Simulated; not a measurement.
## Simulated STM of Pb(221)

Aim: Tersoff-Hamann images and vacuum spectra of Pb(221).

Method: plane-wave DFT, PBE-D3(BJ), built-in PAW, in the first sound run; inputs show where later runs differ.

Most raw output is cut from this account.

### Step 1. The starting structure

The cell holds 11 atoms: 11 Pb. Cell: a = 3.500 Å, b = 10.501 Å, c = 25.250 Å, α = 90.0°, β = 90.0°, γ = 90.0°. Vacuum lies along c.

### Step 2. Relaxation

The structure is relaxed first, because levels and dipoles at a surface follow the positions of the outer atoms.

The input, input.yaml:

```yaml
crystal:
  lattice:
    - [3.50017857, 0.0, 0.0]
    - [0.0, 10.5005357, 0.0]
    - [0.0, 0.0, 25.25]
  atoms:
    - { symbol: Pb, position: [0.5, 0.83333333, 0.3366336634] }
    - { symbol: Pb, position: [0.0, 0.11111111, 0.3693069307] }
    - { symbol: Pb, position: [0.5, 0.38888889, 0.401980198] }
    - { symbol: Pb, position: [0.0, 0.66666667, 0.4346534653] }
    - { symbol: Pb, position: [0.5, 0.94444444, 0.4673267327] }
    - { symbol: Pb, position: [0.0, 0.22222222, 0.5] }
    - { symbol: Pb, position: [0.5, 0.5, 0.5326732673] }
    - { symbol: Pb, position: [0.0, 0.77777778, 0.5653465347] }
    - { symbol: Pb, position: [0.5, 0.05555556, 0.598019802] }
    - { symbol: Pb, position: [0.0, 0.33333333, 0.6306930693] }
    - { symbol: Pb, position: [0.5, 0.61111111, 0.6633663366] }
kpoints:
  mp_grid: { grid: [8, 3, 1] }
hamiltonian:
  xc: pbe
  dispersion: d3bj
scf:
  occupations: { method: fermi_dirac, width: 0.1 }
  convergence: { dr2_threshold: 1.0e-08 }
efield:
  axis: 3
  dipole_correction: true
  ramp_position: 0.97
  ramp_width: 0.06
relax:
  f_tol: 0.015
  max_steps: 90
  constraints: [{ sites: [0, 1, 2] }]
output:
  write_potential: true
  write_density: true
  volumetric_format: npy
```

Launch:

```sh
dft run input.yaml --threads 4 --pin off --max-ram 6144MiB --backend cpu --events-out ev --progress --plain --runs-dir out
```

Elapsed: 68 s, on 4 threads of Intel Xeon Platinum 8488C (Sapphire Rapids), shared host; peak memory 2.1 GiB; 4.5 min of CPU time.

Relaxation path:

```
step  energy less that of the first step (eV)  largest force component (eV/Å)
   1                                   0.0000                          0.2027
   2                                  -0.0404                          0.0785
   3                                  -0.0523                          0.0363
   4                                  -0.0528                          0.0487
   5                                  -0.0537                          0.0080
```

The run keeps the 2 symmetry operations that it works with, so distortions that break them were not tested.

The atoms that moved most (Å):

```
atom     dx      dy      dz  length
 Pb9  0.000   0.072  -0.179   0.193
Pb11  0.000  -0.090  -0.156   0.180
 Pb4  0.000  -0.022  -0.112   0.114
 Pb5  0.000  -0.035  -0.093   0.100
Pb10  0.000   0.053  -0.054   0.076
 Pb6  0.000   0.034  -0.067   0.075
 Pb8  0.000   0.046   0.039   0.061
 Pb7  0.000   0.053  -0.028   0.060
```

Final coordinates:

```cif
data_structure
_symmetry_space_group_name_H-M 'P 1'
_symmetry_Int_Tables_number 1
_cell_length_a 3.5002
_cell_length_b 10.5005
_cell_length_c 25.2500
_cell_angle_alpha 90.000
_cell_angle_beta 90.000
_cell_angle_gamma 90.000
_cell_volume 928.03
loop_
_atom_site_label
_atom_site_type_symbol
_atom_site_fract_x
_atom_site_fract_y
_atom_site_fract_z
_atom_site_occupancy
Pb1 Pb 0.50000 0.83333 0.33663 1
Pb2 Pb 0.00000 0.11111 0.36931 1
Pb3 Pb 0.50000 0.38889 0.40198 1
Pb4 Pb 0.00000 0.66457 0.43022 1
Pb5 Pb 0.50000 0.94111 0.46362 1
Pb6 Pb 0.00000 0.22551 0.49734 1
Pb7 Pb 0.50000 0.50503 0.53156 1
Pb8 Pb 0.00000 0.78219 0.56691 1
Pb9 Pb 0.50000 0.06244 0.59095 1
Pb10 Pb 0.00000 0.33837 0.62855 1
Pb11 Pb 0.50000 0.60255 0.65717 1
```

This step gave:

```
energy at zero smearing   : -130972.2583 eV
work function, upper face : 3.743 eV
dipole along the normal   : -0.002741 e·Å
```

The relaxation took 5 steps and lowered the energy by 0.054 eV; the largest force on the free atoms ends at 0.0080 eV/Å.

The work function of the upper face is 3.74 eV.

### Step 3. Images and spectra

This step: plane-wave DFT, PBE-D3(BJ), built-in PAW; Tersoff-Hamann images.

In the Tersoff-Hamann model the current follows the density of the states between the Fermi level and the bias, at the tip's place. That density is a faint tail, so the mesh is dense, empty bands are added and converged tightly, and narrow windows give the spectrum.

The input, input.yaml:

```yaml
crystal:
  lattice:
    - [3.50017857, 0.0, 0.0]
    - [0.0, 10.5005357, 0.0]
    - [0.0, 0.0, 25.25]
  atoms:
    - { symbol: Pb, position: [0.5, 0.83333333, 0.3366336634] }
    - { symbol: Pb, position: [0.0, 0.11111111, 0.3693069307] }
    - { symbol: Pb, position: [0.5, 0.38888889, 0.401980198] }
    - { symbol: Pb, position: [0.0, 0.6645689151, 0.4302194514] }
    - { symbol: Pb, position: [0.5, 0.9411104363, 0.4636248092] }
    - { symbol: Pb, position: [0.0, 0.2255052884, 0.4973433269] }
    - { symbol: Pb, position: [0.5, 0.5050304448, 0.531556312] }
    - { symbol: Pb, position: [0.0, 0.7821922546, 0.5669102563] }
    - { symbol: Pb, position: [0.5, 0.0624444471, 0.5909453065] }
    - { symbol: Pb, position: [0.0, 0.3383679324, 0.6285480569] }
    - { symbol: Pb, position: [0.5, 0.6025462281, 0.6571741183] }
kpoints:
  mp_grid: { grid: [18, 6, 1] }
hamiltonian:
  xc: pbe
  dispersion: d3bj
scf:
  occupations: { method: fermi_dirac, width: 0.05 }
  convergence: { dr2_threshold: 1.0e-09 }
  n_extra_bands: 23
efield:
  axis: 3
  dipole_correction: true
  ramp_position: 0.97
  ramp_width: 0.06
output:
  band_densities:
    - { e_range: [-0.05, 0] }
    - { e_range: [-0.4, 0] }
    - { e_range: [-1.2, 0] }
    - { e_range: [0, 0.05] }
    - { e_range: [0, 0.4] }
    - { e_range: [0, 1.2] }
    - { e_range: [-2.0, -1.8] }
    - { e_range: [-1.8, -1.6] }
    - { e_range: [-1.6, -1.4] }
    - { e_range: [-1.4, -1.2] }
    - { e_range: [-1.2, -1.0] }
    - { e_range: [-1.0, -0.8] }
    - { e_range: [-0.8, -0.6] }
    - { e_range: [-0.6, -0.4] }
    - { e_range: [-0.4, -0.2] }
    - { e_range: [-0.2, 0.0] }
    - { e_range: [0.0, 0.2] }
    - { e_range: [0.2, 0.4] }
    - { e_range: [0.4, 0.6] }
    - { e_range: [0.6, 0.8] }
    - { e_range: [0.8, 1.0] }
    - { e_range: [1.0, 1.2] }
    - { e_range: [1.2, 1.4] }
    - { e_range: [1.4, 1.6] }
    - { e_range: [1.6, 1.8] }
    - { e_range: [1.8, 2.0] }
  band_residual_tolerance: 0.0001
  dos: { projected: true, e_range: [-5, 4] }
  write_potential: true
  write_density: true
  volumetric_format: npy
```

Wall time 1.8 min (4 threads); peak memory 4.7 GiB.

Numbers from this step:

| Item | Value |
| --- | --- |
| energy at zero smearing | -130972.2413 eV |
| work function, upper face | 3.768 eV |
| dipole along the normal | -0.002938 e·Å |
| decay constant at -0.05 V | 1.110 Å⁻¹ |
| decay constant at -0.4 V | 1.068 Å⁻¹ |
| decay constant at -1.2 V | 1.096 Å⁻¹ |
| decay constant at +0.05 V | 1.064 Å⁻¹ |
| decay constant at +0.4 V | 1.023 Å⁻¹ |
| decay constant at +1.2 V | 0.9550 Å⁻¹ |

Tip height over the top atom over a1 and a2. Constant current at the density 6.070e-05 e/Å^3, sample bias +1.2 V.

Values in Å, 12 rows by 16 columns, each cell a mean:
```
3.14 3.14 3.16 3.17 3.19 3.21 3.22 3.23 3.23 3.23 3.22 3.20 3.18 3.17 3.15 3.14
3.67 3.67 3.69 3.70 3.72 3.74 3.75 3.76 3.76 3.76 3.75 3.73 3.71 3.70 3.68 3.67
4.11 4.12 4.13 4.14 4.16 4.17 4.19 4.19 4.20 4.19 4.18 4.17 4.15 4.14 4.12 4.11
4.35 4.35 4.36 4.38 4.39 4.41 4.42 4.43 4.43 4.43 4.42 4.40 4.39 4.37 4.36 4.35
4.39 4.40 4.41 4.42 4.44 4.46 4.47 4.48 4.48 4.47 4.46 4.45 4.43 4.42 4.40 4.40
4.28 4.29 4.30 4.31 4.33 4.34 4.35 4.36 4.36 4.36 4.35 4.34 4.32 4.31 4.29 4.28
4.07 4.07 4.08 4.09 4.10 4.11 4.12 4.12 4.12 4.12 4.11 4.11 4.10 4.09 4.08 4.07
3.86 3.85 3.85 3.85 3.85 3.85 3.85 3.85 3.85 3.85 3.85 3.85 3.85 3.85 3.85 3.85
3.65 3.65 3.64 3.63 3.62 3.61 3.60 3.60 3.60 3.60 3.61 3.62 3.63 3.64 3.64 3.65
3.40 3.40 3.39 3.38 3.37 3.36 3.35 3.35 3.35 3.35 3.36 3.37 3.38 3.39 3.39 3.40
3.13 3.13 3.13 3.13 3.13 3.13 3.13 3.13 3.13 3.13 3.13 3.13 3.13 3.13 3.13 3.13
2.96 2.97 2.98 2.98 3.00 3.01 3.01 3.02 3.02 3.02 3.01 3.00 2.99 2.98 2.97 2.97
```
Columns: a1 from 0 to 0.958; rows upwards: a2 from 0 to 0.958.

Tip height over the top atom over a1 and a2. Constant current at the density 2.432e-04 e/Å^3, sample bias -0.4 V.

Ten even steps from '0' (1.59 Å) to '9' (3.04 Å):
```
000000000000000000000000
000000000000000000000000
000000000000000000000000
111111222222222222211111
333444444444444444444433
666666666677777666666666
777778888888888888887777
888889999999999999998888
999999999999999999999999
999999999999999999999999
888888899999999999888888
777777788888888888777777
666666666666666666666666
555555555555555555555555
555555555555555555555555
666555555555555555555566
655555555555555555555555
555555555444444455555555
444444444444444444444444
333333333333333333333333
222222222222222222222222
222222222222222222222222
111111111111111111111111
000000111111111111100000
```
Columns: a1 from 0 to 0.958; rows upwards: a2 from 0 to 0.958.

Tip height over the top atom over a1 and a2. Constant current at the density 1.054e-05 e/Å^3, sample bias -0.4 V.

Values in Å, 12 rows by 16 columns, each cell a mean:
```
3.38 3.38 3.38 3.38 3.39 3.39 3.39 3.39 3.39 3.39 3.39 3.39 3.38 3.38 3.38 3.38
3.63 3.64 3.64 3.64 3.65 3.65 3.66 3.66 3.66 3.66 3.66 3.65 3.65 3.64 3.64 3.63
4.03 4.03 4.03 4.04 4.05 4.05 4.06 4.06 4.07 4.06 4.06 4.05 4.04 4.04 4.03 4.03
4.28 4.29 4.29 4.30 4.31 4.31 4.32 4.32 4.32 4.32 4.32 4.31 4.30 4.30 4.29 4.28
4.35 4.35 4.36 4.36 4.37 4.38 4.39 4.39 4.39 4.39 4.38 4.38 4.37 4.36 4.35 4.35
4.24 4.24 4.24 4.25 4.26 4.26 4.27 4.27 4.27 4.27 4.27 4.26 4.25 4.25 4.24 4.24
4.03 4.03 4.03 4.03 4.04 4.04 4.04 4.04 4.04 4.04 4.04 4.04 4.03 4.03 4.03 4.03
3.91 3.91 3.91 3.90 3.90 3.90 3.90 3.89 3.89 3.89 3.90 3.90 3.90 3.90 3.91 3.91
3.87 3.87 3.86 3.86 3.85 3.85 3.84 3.84 3.84 3.84 3.85 3.85 3.86 3.86 3.87 3.87
3.76 3.76 3.76 3.76 3.75 3.75 3.74 3.74 3.74 3.74 3.74 3.75 3.75 3.76 3.76 3.76
3.59 3.59 3.59 3.59 3.59 3.58 3.58 3.58 3.58 3.58 3.58 3.58 3.59 3.59 3.59 3.59
3.42 3.42 3.42 3.42 3.43 3.43 3.43 3.43 3.43 3.43 3.43 3.43 3.42 3.42 3.42 3.42
```
Columns: a1 from 0 to 0.958; rows upwards: a2 from 0 to 0.958.

Tip height over the top atom over a1 and a2. Constant current at the density 2.759e-05 e/Å^3, sample bias -1.2 V.

Values in Å, 12 rows by 16 columns, each cell a mean:
```
3.01 3.02 3.02 3.02 3.03 3.03 3.04 3.04 3.04 3.04 3.04 3.03 3.03 3.02 3.02 3.02
3.35 3.35 3.36 3.37 3.38 3.39 3.40 3.40 3.40 3.40 3.40 3.39 3.37 3.36 3.35 3.35
3.86 3.86 3.87 3.88 3.89 3.91 3.92 3.92 3.92 3.92 3.91 3.90 3.89 3.88 3.87 3.86
4.21 4.21 4.22 4.23 4.24 4.25 4.26 4.26 4.26 4.26 4.25 4.25 4.23 4.22 4.21 4.21
4.36 4.36 4.37 4.38 4.39 4.40 4.40 4.41 4.41 4.41 4.40 4.39 4.38 4.37 4.37 4.36
4.34 4.35 4.35 4.36 4.37 4.38 4.38 4.39 4.39 4.39 4.38 4.38 4.37 4.36 4.35 4.35
4.21 4.21 4.21 4.22 4.22 4.23 4.23 4.24 4.24 4.24 4.23 4.23 4.22 4.22 4.21 4.21
4.02 4.02 4.02 4.02 4.02 4.02 4.02 4.02 4.02 4.02 4.02 4.02 4.02 4.02 4.02 4.02
3.82 3.82 3.82 3.82 3.81 3.81 3.81 3.80 3.80 3.81 3.81 3.81 3.82 3.82 3.82 3.82
3.60 3.60 3.59 3.59 3.58 3.58 3.57 3.57 3.57 3.57 3.57 3.58 3.58 3.59 3.59 3.60
3.33 3.33 3.32 3.32 3.32 3.31 3.31 3.31 3.31 3.31 3.31 3.32 3.32 3.32 3.32 3.33
3.08 3.08 3.09 3.09 3.09 3.09 3.09 3.09 3.09 3.09 3.09 3.09 3.09 3.09 3.08 3.08
```
Columns: a1 from 0 to 0.958; rows upwards: a2 from 0 to 0.958.

Density over a1 and a2. Constant height 4 Å over the top atom, sample bias +0.4 V.

Ten even steps from '_' (0.26 × 1e-5 e/Å³) to '@' (3.73 × 1e-5 e/Å³):
```
________________________________________________
________________________________________________
................................................
::::::::::::::::::::::::::::::::::::::::::::::::
================================================
++++++++++******************************++++++++
##############%%%%%%%%%%%%%%%%%%%%%%############
%%%%%%%%%%%%@@@@@@@@@@@@@@@@@@@@@@@@@@%%%%%%%%%%
%%%%%%@@@@@@@@@@@@@@@@@@@@@@@@@@@@@@@@@@@@@@%%%%
%%%%%%%%%%%%%%%%@@@@@@@@@@@@@@@@@@%%%%%%%%%%%%%%
################################################
++++++++++++++++******************++++++++++++++
================================================
------------------------------------------------
::::::::::::::::::::::::::::::::::::::::::::::::
::::::::::::::::::::::::::::::::::::::::::::::::
................................................
................................................
................................................
________________________________________________
________________________________________________
________________________________________________
________________________________________________
________________________________________________
```
Columns: a1 from 0 to 0.958; rows upwards: a2 from 0 to 0.958.

Local density of states 4 A over the top atom against energy, zero at the Fermi level; values in e/(Å³ eV):

```
energy (eV)  mean over the cell  over Pb (atom 11)
      -1.90              5.3e-6             1.7e-5
      -1.70              4.7e-6             1.4e-5
      -1.50              6.7e-6             2.0e-5
      -1.30              7.4e-6             2.4e-5
      -1.10              1.1e-5             3.3e-5
      -0.90              1.6e-5             4.2e-5
      -0.70              3.7e-5             1.0e-4
      -0.50              2.1e-5             5.2e-5
      -0.30              1.9e-5             4.0e-5
      -0.10              3.3e-5             9.2e-5
      -0.03              5.9e-6             1.4e-5
       0.03              1.8e-5             4.8e-5
       0.10              2.2e-5             5.9e-5
       0.30              5.1e-5             1.2e-4
       0.50              4.9e-5             1.6e-4
       0.70              3.4e-5             1.0e-4
       0.90              7.3e-5             2.0e-4
       1.10              7.4e-5             2.0e-4
       1.30              1.3e-4             3.5e-4
       1.50              1.6e-4             3.5e-4
       1.70              2.5e-4             6.5e-4
       1.90              2.0e-4             5.2e-4
```

States from -0.05 to 0 eV. The planar mean of the window's density by height over the top atom:

```
height over the top atom (Å)  planar mean of the window's density (e/Å³)
                        1.50                                      5.9e-5
                        1.75                                      3.6e-5
                        2.00                                      2.2e-5
                        2.25                                      1.3e-5
                        2.50                                      7.8e-6
                        2.75                                      4.6e-6
                        3.00                                      2.7e-6
                        3.25                                      1.5e-6
                        3.50                                      8.9e-7
                        3.75                                      5.2e-7
                        4.00                                      3.0e-7
                        4.25                                      1.7e-7
                        4.50                                      9.7e-8
                        4.75                                      5.5e-8
                        5.00                                      3.1e-8
                        5.25                                      1.8e-8
                        5.50                                      1.0e-8
                        5.75                                      5.8e-9
                        6.00                                      3.3e-9
                        6.25                                      1.9e-9
                        6.50                                      1.1e-9
                        6.75                                     5.9e-10
                        7.00                                     3.3e-10
```

Projected DOS per atom over height of the atomic layer and energy from the Fermi level. Layers: Pb Pb Pb Pb Pb Pb Pb Pb Pb Pb Pb from below.

Values in states/eV, 22 rows by 11 columns, each cell a mean:
```
0.60 0.79 0.70 0.64 0.74 1.12 0.77 0.63 0.68 0.73 0.63
0.62 0.68 0.61 0.76 0.67 0.53 0.68 0.74 0.59 0.67 0.64
0.75 0.63 0.60 0.74 0.71 0.51 0.68 0.69 0.60 0.62 0.75
0.84 0.88 0.77 0.86 0.82 0.96 0.84 0.83 0.81 0.85 0.88
0.84 0.84 0.69 0.69 0.68 0.81 0.73 0.73 0.67 0.78 0.84
0.92 0.91 0.77 0.65 0.70 0.75 0.65 0.69 0.82 0.89 0.84
0.98 0.81 0.79 0.70 0.58 0.68 0.56 0.74 0.74 0.88 0.87
0.75 0.55 0.64 0.49 0.45 0.30 0.44 0.53 0.64 0.58 0.69
0.81 0.53 0.76 0.41 0.41 0.29 0.43 0.44 0.73 0.52 0.73
0.76 0.57 0.70 0.46 0.38 0.33 0.37 0.46 0.66 0.55 0.70
0.68 0.72 0.70 0.52 0.48 0.51 0.49 0.57 0.68 0.70 0.65
0.80 0.53 0.50 0.50 0.49 0.46 0.50 0.50 0.49 0.56 0.75
0.65 0.53 0.45 0.52 0.47 0.45 0.45 0.50 0.48 0.54 0.66
0.70 0.69 0.56 0.60 0.59 0.54 0.59 0.62 0.60 0.65 0.68
0.70 0.85 0.80 0.84 0.90 0.97 0.87 0.84 0.81 0.79 0.68
0.55 0.72 0.77 0.78 0.83 0.88 0.85 0.77 0.74 0.74 0.60
0.33 0.38 0.46 0.51 0.48 0.46 0.49 0.50 0.45 0.42 0.37
0.18 0.22 0.28 0.31 0.34 0.35 0.35 0.30 0.28 0.23 0.20
0.04 0.07 0.10 0.12 0.14 0.14 0.14 0.12 0.11 0.07 0.05
0.00 0.00 0.00 0.00 0.00 0.00 0.00 0.00 0.00 0.00 0.00
0.00 0.00 0.00 0.00 0.00 0.00 0.00 0.00 0.00 0.00 0.00
0.00 0.00 0.00 0.00 0.00 0.00 0.00 0.00 0.00 0.00 0.00
```
Columns: height of the atomic layer (Å) from 8.5 to 16.6 (not evenly spaced); rows upwards: energy from the Fermi level (eV) from -4.97 to 3.92.

Band density in the cb plane at fractional x = 0.500, with atoms of Pb within 0.2 Å of it.

Values in units of 1e-3 Å⁻³, 13 rows by 16 columns, each cell a mean:
```
0.0 0.1 0.5 0.9 0.3 0.5 0.4 0.2 0.4 0.3 0.1 0.0 0.0 0.0 0.0 0.0
0.0 0.1 0.3 0.7 0.4 0.4 0.6 0.5 0.3 0.3 0.2 0.1 0.0 0.0 0.0 0.0
0.0 0.2 0.5 0.4 0.2 0.2 0.3 0.5 0.6 0.3 0.3 0.3 0.1 0.0 0.0 0.0
0.0 0.2 0.7 0.6 0.2 0.4 0.3 0.3 0.5 0.2 0.4 0.8 0.4 0.1 0.0 0.0
0.0 0.1 0.4 0.5 0.4 0.6 0.6 0.3 0.2 0.2 0.2 0.7 0.3 0.1 0.0 0.0
0.0 0.0 0.1 0.3 0.6 0.5 0.5 0.4 0.3 0.4 0.7 0.5 0.1 0.0 0.0 0.0
0.0 0.0 0.0 0.1 0.4 0.5 0.2 0.4 0.5 0.3 0.8 0.7 0.1 0.0 0.0 0.0
0.0 0.0 0.1 0.5 0.7 0.5 0.2 0.3 0.5 0.1 0.6 0.6 0.1 0.0 0.0 0.0
0.0 0.0 0.1 1.1 1.1 0.3 0.2 0.2 0.1 0.1 0.7 0.5 0.1 0.0 0.0 0.0
0.0 0.0 0.1 0.7 1.1 0.3 0.1 0.2 0.1 0.1 0.5 0.3 0.1 0.0 0.0 0.0
0.0 0.0 0.2 0.5 0.4 0.2 0.2 0.2 0.2 0.6 0.9 0.3 0.1 0.0 0.0 0.0
0.0 0.0 0.3 0.8 0.4 0.2 0.2 0.4 0.3 0.8 1.5 0.4 0.0 0.0 0.0 0.0
0.0 0.0 0.3 0.6 0.2 0.4 0.3 0.2 0.6 0.7 0.8 0.3 0.0 0.0 0.0 0.0
```
Columns run along c (16.0 Å, from fractional 0.22 to 0.86 of the cell), rows up along b (10.5 Å). Atoms in or near the plane, at fractional coordinates: Pb at (0.34, 0.83), Pb at (0.40, 0.39), Pb at (0.46, 0.94), Pb at (0.53, 0.51), Pb at (0.59, 0.06), Pb at (0.66, 0.60).

Band density in the cb plane at fractional x = 0.500, with atoms of Pb within 0.2 Å of it.

Ten even steps from '0' (0.00 × 1e-2 Å⁻³) to '9' (2.37 × 1e-2 Å⁻³), each cell a mean:
```
00000122332211223432223332245421000000000000
00001233333322333332222223343211000000000000
00012432323433343333221122332210000000000000
00013426752543344443222222222110000000000000
00013424642543322221122222222211000000000000
00012442224433221111112222222222110000000000
00001233333332211110111122334333321000000000
00000112222222221111111223344322332100000000
00000001112222222112223333453354243200000000
00000000112222211123444444452477344210000000
00000000122332211123333343343133343100000000
00000001123433222222233332223333432100000000
00000001245322344222243222112333211000000000
00000001355364377422222221112222110000000000
00000012464699679532122222222222110000000000
00000011355345598532111122222332210000000000
00000001234445775322111112222222110000000000
00000011223344443221111112222222100000000000
00000011222222221111111223322221100000000000
00000012222222111111223566543221100000000000
00000112332222211111246875334421100000000000
00000112332222221112358957634532100000000000
00000112222222222222248759974642100000000000
00000112222111222222235633425532100000000000
```
Columns run along c (16.0 Å, from fractional 0.22 to 0.86 of the cell), rows up along b (10.5 Å). Atoms in or near the plane, at fractional coordinates: Pb at (0.34, 0.83), Pb at (0.40, 0.39), Pb at (0.46, 0.94), Pb at (0.53, 0.51), Pb at (0.59, 0.06), Pb at (0.66, 0.60).

[end of part 1 of 2]

[Logs are printed without paths, hosts, clocks, repeated set-up lines and the standing remarks that a program may print on its own settings, such as how far it seeks lower states.]

[Hosts, paths, dates, database ids (printed as entryN), source tags and the programs' standing remarks are cut or masked in the printed files.]
